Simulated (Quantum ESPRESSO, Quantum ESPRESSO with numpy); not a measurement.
Computed results, one entry a study.

```json
{"subject": "Carriers in SnCl2 (invented, CdI2 type)", "lattice_ang": [[4.1722, 0.0, 0.0], [-2.0861, 3.6132, 0.0], [0.0, 0.0, 6.1548]], "atoms": [["Sn", 0.0, 0.0, 0.0], ["Cl", 0.3333, 0.6667, 0.2453], ["Cl", 0.6667, 0.3333, 0.7547]], "method": "DFT PBEsol, scalar-relativistic, plane waves, PseudoDojo norm-conserving pseudopotentials", "program": "Quantum ESPRESSO 7.5 and Quantum ESPRESSO with numpy post-processing", "settings_of_one_run": "cutoff 72 Ry, 9×9×4 k-mesh, fixed occupations, SCF threshold 1.00e-11 Ry", "cost": "6 runs, 12 min in all on 4 MPI ranks of Arm Neoverse V1, shared host (the runs of this entry)", "notes": "The structure was built from a prototype and need not be the compound’s stable phase. Semilocal functionals usually give gaps that are too small, and light masses that are too light along with them. Spin–orbit coupling is left out, which can shift and split bands of the heavier elements. The structure was built on a prototype and is not known to exist; its stability against other structures was not tested. If the crystal is layered, the relaxed spacing and all that follows from it lack the dispersion forces that bind the layers.", "results": {"gap": "2.057 eV, indirect", "valence_band_maximum": "H", "conduction_band_minimum": "A", "electron_masses_m": "0.387, 0.387, 1.8", "hole_masses_m": "1.01, 1.01, 1.69", "hole_valleys": "2", "seebeck_coefficient_at_300_k_n_type_1e19_cm_minus3_x_y_z": "-254, -254, -238 µV/K", "seebeck_coefficient_at_300_k_p_type_1e19_cm_minus3_x_y_z": "395, 395, 382 µV/K"}}
```

[Launcher and loader lines and one remark on files are left out of these logs.]

[Logs are printed without paths, hosts, clocks, repeated set-up lines and the standing remarks that a program may print on its own settings, such as how far it seeks lower states.]

[Hosts, paths, dates, database ids (printed as entryN), source tags and the programs' standing remarks are cut or masked in the printed files.]
